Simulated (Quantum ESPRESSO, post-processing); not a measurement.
# LiF, rock salt type, strained in the (001) plane, stepped through biaxial strain in the plane, part 6 of 6

What law, if any, do the results for LiF, rock salt type, strained in the (001) plane follow against biaxial strain in the plane?

Quantum ESPRESSO 7.5; plane-wave DFT, PBE, GBRV ultrasoft pseudopotentials.

So far. Step 9 (Relaxing cell and ions, 3 %):  The last row is no step: it is a fresh SCF in the final cell with a new plane-wave basis, +0 meV from the row before.

The structure was built from a prototype and need not be the compound's stable phase.

### Step 12. Variable-cell relaxation, 4 %

Contents of m8.relax.in:

```
&control
  prefix = 'm8.relax'
  outdir = './out'
  pseudo_dir = './pseudo'
  nstep = 40
  forc_conv_thr = 0.001
  calculation = 'vc-relax'
/
&system
  ibrav = 0
  nat = 4
  ntyp = 2
  ecutwfc = 50
  ecutrho = 250
  occupations = 'fixed'
/
&electrons
  conv_thr = 1e-10
  mixing_beta = 0.6
  electron_maxstep = 120
/
&ions
/
&cell
  cell_dofree = 'z'
  press_conv_thr = 0.3
/
ATOMIC_SPECIES
  Li  6.9400  li_pbe_v1.4.uspp.F.UPF
  F   18.9984  f_pbe_v1.4.uspp.F.UPF
CELL_PARAMETERS angstrom
  2.99002426424000 0.00000000000000 0.00000000000000
  0.00000000000000 2.99002426424000 0.00000000000000
  0.00000000000000 0.00000000000000 4.06582730600000
ATOMIC_POSITIONS crystal
  Li  0.000000000000 0.000000000000 0.000000000000
  F   0.500000000000 0.500000000000 0.000000000000
  Li  0.500000000000 0.500000000000 0.500000000000
  F   0.000000000000 0.000000000000 0.500000000000
K_POINTS automatic
  8 8 6 0 0 0
```

Command:

```bash
OMP_NUM_THREADS=1 mpirun -n 4 pw.x -nk 4 -in m8.relax.in > m8.relax.out
```

Log:

```text
[banner, memory and clock lines left out]
Program PWSCF v.7.5 starts
[...]
Message from routine setup:
[...]
number of electrons       =        20.00
     number of Kohn-Sham states=           10
     kinetic-energy cutoff     =      50.0000  Ry
     charge density cutoff     =     250.0000  Ry
[...]
number of k points=    60
[...]
Dense  grid:    16343 G-vectors     FFT dimensions: (  30,  30,  40)
[...]
Starting wfcs are   18 randomized atomic wfcs
[...]
estimated scf accuracy    <       0.06944886 Ry
[...]
estimated scf accuracy    <       0.01091229 Ry
[...]
estimated scf accuracy    <       0.00113698 Ry
[...]
estimated scf accuracy    <       0.00014031 Ry
[...]
estimated scf accuracy    <       0.00004395 Ry
[...]
estimated scf accuracy    <       0.00000205 Ry
[...]
estimated scf accuracy    <       0.00000065 Ry
[...]
estimated scf accuracy    <       0.00000034 Ry
[...]
estimated scf accuracy    <          3.1E-09 Ry
[...]
estimated scf accuracy    <          5.8E-09 Ry
[...]
estimated scf accuracy    <          7.4E-10 Ry
[...]
estimated scf accuracy    <          1.8E-10 Ry
[...]
highest occupied level (ev):     0.1045
!    total energy              =    -126.72684084 Ry
     estimated scf accuracy    <          5.3E-11 Ry
[...]
one-electron contribution =     -58.72937203 Ry
     hartree contribution      =      36.79626115 Ry
     xc contribution           =     -25.78573187 Ry
     ewald contribution        =     -79.00799810 Ry
     convergence has been achieved in  13 iterations
[...]
Total force =     0.000000     Total SCF correction =     0.000000
[...]
estimated scf accuracy    <       0.00000348 Ry
[...]
estimated scf accuracy    <       0.00000051 Ry
[...]
estimated scf accuracy    <       0.00000003 Ry
[...]
estimated scf accuracy    <          1.9E-09 Ry
[...]
estimated scf accuracy    <          2.2E-09 Ry
[...]
highest occupied level (ev):     0.1479
!    total energy              =    -126.72713528 Ry
     estimated scf accuracy    <          5.0E-11 Ry
[...]
one-electron contribution =     -58.49723953 Ry
     hartree contribution      =      36.71006532 Ry
     xc contribution           =     -25.79076796 Ry
     ewald contribution        =     -79.14919310 Ry
     convergence has been achieved in   6 iterations
[...]
Total force =     0.000000     Total SCF correction =     0.000000
[...]
WARNING: bfgs curvature condition failed, Theta= 0.959
[...]
estimated scf accuracy    <       0.00000423 Ry
[...]
estimated scf accuracy    <       0.00000062 Ry
[...]
estimated scf accuracy    <       0.00000003 Ry
[...]
estimated scf accuracy    <          2.2E-09 Ry
[...]
estimated scf accuracy    <          2.5E-09 Ry
[...]
estimated scf accuracy    <          2.3E-11 Ry
[...]
estimated scf accuracy    <          2.9E-11 Ry
[...]
highest occupied level (ev):     0.1963
!    total energy              =    -126.72739574 Ry
     estimated scf accuracy    <          5.8E-13 Ry
[...]
one-electron contribution =     -58.24280371 Ry
     hartree contribution      =      36.61601297 Ry
     xc contribution           =     -25.79643664 Ry
     ewald contribution        =     -79.30416835 Ry
     convergence has been achieved in   8 iterations
[...]
Total force =     0.000000     Total SCF correction =     0.000000
[...]
estimated scf accuracy    <       0.00000941 Ry
[...]
estimated scf accuracy    <       0.00000134 Ry
[...]
estimated scf accuracy    <       0.00000003 Ry
[...]
estimated scf accuracy    <          8.1E-09 Ry
[...]
estimated scf accuracy    <       0.00000002 Ry
[...]
estimated scf accuracy    <          1.7E-11 Ry
[...]
estimated scf accuracy    <          5.9E-12 Ry
[...]
estimated scf accuracy    <          2.9E-12 Ry
[...]
highest occupied level (ev):     0.2700
!    total energy              =    -126.72764934 Ry
     estimated scf accuracy    <          1.1E-13 Ry
[...]
one-electron contribution =     -57.86340070 Ry
     hartree contribution      =      36.47698462 Ry
     xc contribution           =     -25.80531385 Ry
     ewald contribution        =     -79.53591941 Ry
     convergence has been achieved in   9 iterations
[...]
Total force =     0.000000     Total SCF correction =     0.000000
[...]
estimated scf accuracy    <       0.00000868 Ry
[...]
estimated scf accuracy    <       0.00000124 Ry
[...]
estimated scf accuracy    <       0.00000001 Ry
[...]
estimated scf accuracy    <          8.7E-09 Ry
[...]
estimated scf accuracy    <       0.00000002 Ry
[...]
estimated scf accuracy    <          1.8E-11 Ry
[...]
estimated scf accuracy    <          9.8E-12 Ry
[...]
estimated scf accuracy    <          2.1E-12 Ry
[...]
highest occupied level (ev):     0.3419
!    total energy              =    -126.72772040 Ry
     estimated scf accuracy    <          2.2E-13 Ry
[...]
one-electron contribution =     -57.50228290 Ry
     hartree contribution      =      36.34598973 Ry
     xc contribution           =     -25.81423241 Ry
     ewald contribution        =     -79.75719481 Ry
     convergence has been achieved in   9 iterations
[...]
Total force =     0.000000     Total SCF correction =     0.000000
[...]
estimated scf accuracy    <       0.00000011 Ry
[...]
estimated scf accuracy    <       0.00000002 Ry
[...]
estimated scf accuracy    <          1.2E-10 Ry
[...]
estimated scf accuracy    <          1.1E-10 Ry
[...]
estimated scf accuracy    <          5.2E-10 Ry
[...]
highest occupied level (ev):     0.3338
!    total energy              =    -126.72772145 Ry
     estimated scf accuracy    <          4.8E-13 Ry
[...]
one-electron contribution =     -57.54260164 Ry
     hartree contribution      =      36.36054439 Ry
     xc contribution           =     -25.81321161 Ry
     ewald contribution        =     -79.73245260 Ry
     convergence has been achieved in   6 iterations
[...]
Total force =     0.000000     Total SCF correction =     0.000000
[...]
number of electrons       =        20.00
     number of Kohn-Sham states=           10
     kinetic-energy cutoff     =      50.0000  Ry
     charge density cutoff     =     250.0000  Ry
[...]
number of k points=    60
[...]
Dense  grid:    15869 G-vectors     FFT dimensions: (  30,  30,  40)
[...]
Starting wfcs are   18 randomized atomic wfcs
[...]
estimated scf accuracy    <       0.06871909 Ry
[...]
estimated scf accuracy    <       0.01299863 Ry
[...]
estimated scf accuracy    <       0.00127089 Ry
[...]
estimated scf accuracy    <       0.00022791 Ry
[...]
estimated scf accuracy    <       0.00003016 Ry
[...]
estimated scf accuracy    <       0.00000257 Ry
[...]
estimated scf accuracy    <       0.00000092 Ry
[...]
estimated scf accuracy    <       0.00000064 Ry
[...]
estimated scf accuracy    <       0.00000006 Ry
[...]
estimated scf accuracy    <       0.00000003 Ry
[...]
estimated scf accuracy    <          1.3E-10 Ry
[...]
estimated scf accuracy    <          1.8E-11 Ry
[...]
estimated scf accuracy    <          7.4E-11 Ry
[...]
```

The job ended after 17 s (4 MPI ranks of Intel Xeon Platinum 8488C (Sapphire Rapids), shared host; peak memory 0.27 GiB).

Step by step:

```csv
step,energy less that of the first step (eV),largest force (eV/Å),volume (Å³)
1,0.0000,0.0000,36.35
2,-0.0040,0.0000,36.14
3,-0.0076,0.0000,35.91
4,-0.0110,0.0000,35.57
5,-0.0120,0.0000,35.24
6,-0.0120,0.0000,35.28
7,-0.0119,0.0000,35.28
```

```csv
"conventional cell, symmetrised",before,after,change
a (Å),2.990,2.990,-0.0 %
b (Å),2.990,2.990,-0.0 %
c (Å),4.066,3.946,-2.9 %
volume (Å³/atom),9.09,8.82,-2.9 %
```

 The last row is no step: it is a fresh SCF in the final cell with a new plane-wave basis, +0 meV from the row before.

Numbers from this step:

| Property | Result |
| --- | --- |
| free energy | -1724.2184 eV |
| valence top, on the run's zero | 0.3338 eV |

### Step 13. Ground state, 4 %

Contents of m8.scf.in:

```
&control
  prefix = 'm8.scf'
  outdir = './out'
  pseudo_dir = './pseudo'
  calculation = 'scf'
  tprnfor = .true.
/
&system
  ibrav = 0
  nat = 4
  ntyp = 2
  ecutwfc = 40
  ecutrho = 200
  occupations = 'fixed'
  nbnd = 14
/
&electrons
  conv_thr = 1e-09
  mixing_beta = 0.6
  electron_maxstep = 120
/
ATOMIC_SPECIES
  Li  6.9400  li_pbe_v1.4.uspp.F.UPF
  F   18.9984  f_pbe_v1.4.uspp.F.UPF
CELL_PARAMETERS angstrom
  2.99002426400000 0.00000000000000 0.00000000000000
  0.00000000000000 2.99002426400000 0.00000000000000
  0.00000000000000 0.00000000000000 3.94600828100000
ATOMIC_POSITIONS crystal
  Li  0.000000000000 0.000000000000 0.000000000000
  F   0.500000000000 0.500000000000 0.000000000000
  Li  0.500000000000 0.500000000000 0.500000000000
  F   0.000000000000 0.000000000000 0.500000000000
K_POINTS automatic
  8 8 6 0 0 0
```

Command:

```bash
OMP_NUM_THREADS=1 mpirun -n 4 pw.x -nk 4 -in m8.scf.in > m8.scf.out
```

Log:

```text
[banner, memory and clock lines left out]
Program PWSCF v.7.5 starts
[...]
Message from routine setup:
[...]
number of electrons       =        20.00
     number of Kohn-Sham states=           14
     kinetic-energy cutoff     =      40.0000  Ry
     charge density cutoff     =     200.0000  Ry
[...]
number of k points=    60
[...]
Dense  grid:    11297 G-vectors     FFT dimensions: (  25,  25,  36)
[...]
Starting wfcs are   18 randomized atomic wfcs
[...]
estimated scf accuracy    <       0.06722318 Ry
[...]
estimated scf accuracy    <       0.01313389 Ry
[...]
estimated scf accuracy    <       0.00193885 Ry
[...]
estimated scf accuracy    <       0.00002145 Ry
[...]
estimated scf accuracy    <       0.00001157 Ry
[...]
estimated scf accuracy    <       0.00000027 Ry
[...]
estimated scf accuracy    <       0.00000020 Ry
[...]
highest occupied, lowest unoccupied level (ev):     0.3332    8.6878
!    total energy              =    -126.72728788 Ry
     estimated scf accuracy    <          5.3E-10 Ry
[...]
one-electron contribution =     -57.54119382 Ry
     hartree contribution      =      36.35953136 Ry
     xc contribution           =     -25.81317280 Ry
     ewald contribution        =     -79.73245263 Ry
     convergence has been achieved in   8 iterations
[...]
Total force =     0.000000     Total SCF correction =     0.000000
[...]
```

It took 3.6 s on 4 MPI ranks; peak memory 0.24 GiB.

Numbers from this step:

- free energy: -1724.2126 eV
- valence top, on the run's zero: 0.3332 eV
- conduction bottom, on the run's zero: 8.688 eV
- gap by band count: 8.355 eV

### Step 14. Complex bands with pwcond.x, 4 %

Contents of m8.cbs.in:

```
&inputcond
  outdir = './out'
  prefixl = 'm8.scf'
  band_file = 'm8.cbs'
  ikind = 0
  ewind = 4.0
  epsproj = 1e-05
  nz1 = 7
  energy0 = 10.95
  denergy = -0.15
/
3
  0.00000000 0.00000000 1.00000000
  0.50000000 0.00000000 1.00000000
  0.50000000 0.50000000 1.00000000
81
```

Command:

```bash
OMP_NUM_THREADS=1 mpirun -n 4 pwcond.x -in m8.cbs.in > m8.cbs.out
```

Log:

```text
[banner, memory and clock lines left out]
Program PWCOND v.7.5 starts
[citation notice left out]

[...]
./out/m8.scf.save/

     IMPORTANT: XC functional enforced from input :
     Exchange-correlation= PBE
                           (   1   4   3   4   0   0   0)
     Any further DFT definition will be discarded
     Please, verify this is what you really want

     Reading collected, re-writing distributed wavefunctions

===== INPUT FILE containing the left lead =====

     GEOMETRY:

     lattice parameter (alat)  =       5.6503  a.u.
[...]
0.1947529   0.0000000  -0.9000000
  -0.3539632   0.0000000  -0.9000000
  -0.3550595  -0.0000000  -0.9000000

---  E-Ef =   -1.0500000  k =    0.5000000   0.5000000
---  ie =         81  ik =          3
 Nchannels of the left tip =            4
 Right moving states:
   k1(2pi/a)   k2(2pi/a)   E-Ef (eV)
   0.1295862  -0.0000000  -1.0500000
   0.1307804  -0.0000000  -1.0500000
  -0.2588367   0.0000000  -1.0500000
  -0.2588367   0.0000000  -1.0500000
 Left moving states:
   k1(2pi/a)   k2(2pi/a)   E-Ef (eV)
  -0.1295862  -0.0000000  -1.0500000
  -0.1307804  -0.0000000  -1.0500000
   0.2588367   0.0000000  -1.0500000
   0.2588367   0.0000000  -1.0500000

[...]
```

The job ended after 25 s (4 MPI ranks; peak memory 0.22 GiB).

K across = (0, 0) in the cell's reciprocal vectors; values within 0.0025 1/Å of each other count once, columns are sorted by size at each energy, a dash where no further value was kept. Im kz of the slowest decaying states against energy, zero at the highest filled level of the SCF mesh:

```csv
energy (eV),decay 1 (Å⁻¹),decay 2 (Å⁻¹),decay 3 (Å⁻¹)
-1.05,1.35,1.83,2.09
-0.75,1.34,1.79,2.07
-0.45,1.33,1.75,2.05
-0.15,0.125,1.32,1.70
0.00,0.3,1.32,1.68
0.30,0.486,0.51,1.32
0.60,0.617,0.697,1.33
0.90,0.723,0.829,1.41
1.20,0.813,0.933,1.38
1.50,0.887,1.02,1.35
1.80,0.94,1.10,1.33
2.25,0.976,1.21,1.31
2.55,0.98,1.27,1.31
2.85,0.974,1.31,1.35
3.15,0.962,1.31,1.44
3.45,0.945,1.31,1.56
3.75,0.925,1.31,1.56
4.20,0.89,1.31,1.56
4.50,0.863,1.31,1.56
4.80,0.835,1.30,1.56
5.10,0.804,1.30,1.56
5.40,0.771,1.3,1.55
5.70,0.735,1.30,1.55
6.15,0.676,1.29,1.54
6.45,0.632,1.29,1.53
6.75,0.583,1.28,1.52
7.05,0.529,1.27,1.49
7.35,0.467,1.27,1.47
7.65,0.393,1.26,1.44
8.10,0.238,1.25,1.40
8.40,1.25,1.37,1.48
8.70,1.24,1.34,1.47
9.00,1.23,1.31,1.45
9.30,1.22,1.28,1.44
9.60,1.21,1.25,1.43
10.05,1.20,1.2,1.41
10.35,1.17,1.19,1.39
10.65,1.13,1.18,1.38
10.95,1.10,1.17,1.36
```

### Step 15. The series side by side

The series in one table, energies over the lowest:

```csv
biaxial strain in the plane,energy (eV),gap on the mesh (eV),peak of the slowest decay at Γ (1/Å),energy of that peak over the valence top (eV),"peak of the slowest decay at (1/2, 0) (1/Å)"
-4 %,0.0466,9.087,0.796,4.35,0.718
-3 %,0.0250,9.025,0.818,4.05,0.719
-2 %,0.0105,8.961,0.841,3.9,0.721
-1 %,0.0026,8.891,0.863,3.75,0.723
0 %,0.0000,8.82,0.885,3.45,0.725
1 %,0.0024,8.708,0.908,3.3,0.728
2 %,0.0090,8.59,0.931,3,0.731
3 %,0.0194,8.472,0.955,2.85,0.734
4 %,0.0331,8.355,0.98,2.4,0.737
```

### Step 16. By hand

Within ±2 % E = 24.3 eV × ε². With E = V M ε² for equal strain along both axes, M = 24.3/33.61 Å³ × 160.2 = 116 GPa.

### Step 17. What came out

```json
{
  "gap on the mesh, at -4 % and at 4 %": "9.09, 8.35 eV",
  "peak of the slowest decay at Γ, at -4 % and at 4 %": "0.80, 0.98 1/Å",
  "energy of that peak over the valence top, at -4 % and at 4 %": "4.35, 2.40 eV",
  "peak of the slowest decay at (1/2, 0), at -4 % and at 4 %": "0.72, 0.74 1/Å",
  "biaxial modulus, with c free": "116 GPa"
}
```

What this shows: The series holds 9 members (PBE, GBRV ultrasoft). From -4 % to 4 % the gap on the mesh falls from 9.09 to 8.35 eV. From -4 % to 4 % the peak of the slowest decay at Γ rises from 0.80 to 0.98 1/Å. From -4 % to 4 % the energy of that peak over the valence top falls from 4.35 to 2.40 eV. From -4 % to 4 % the peak of the slowest decay at (1/2, 0) rises from 0.72 to 0.74 1/Å. Atoms keep their symmetric sites, so polar or tilted distortions are left out; semilocal gaps and decay constants are too small; no spin-orbit coupling; three points across.

[Logs are printed without paths, hosts, clocks, repeated set-up lines and the standing remarks that a program may print on its own settings, such as how far it seeks lower states.]

[Hosts, paths, dates, database ids (printed as entryN), source tags and the programs' standing remarks are cut or masked in the printed files.]

[Maps of the electrostatic potential energy from the unnamed code leave out the sawtooth potential of an applied field or a dipole correction, so their vacuum need not be flat; planar profiles and work functions include it.]
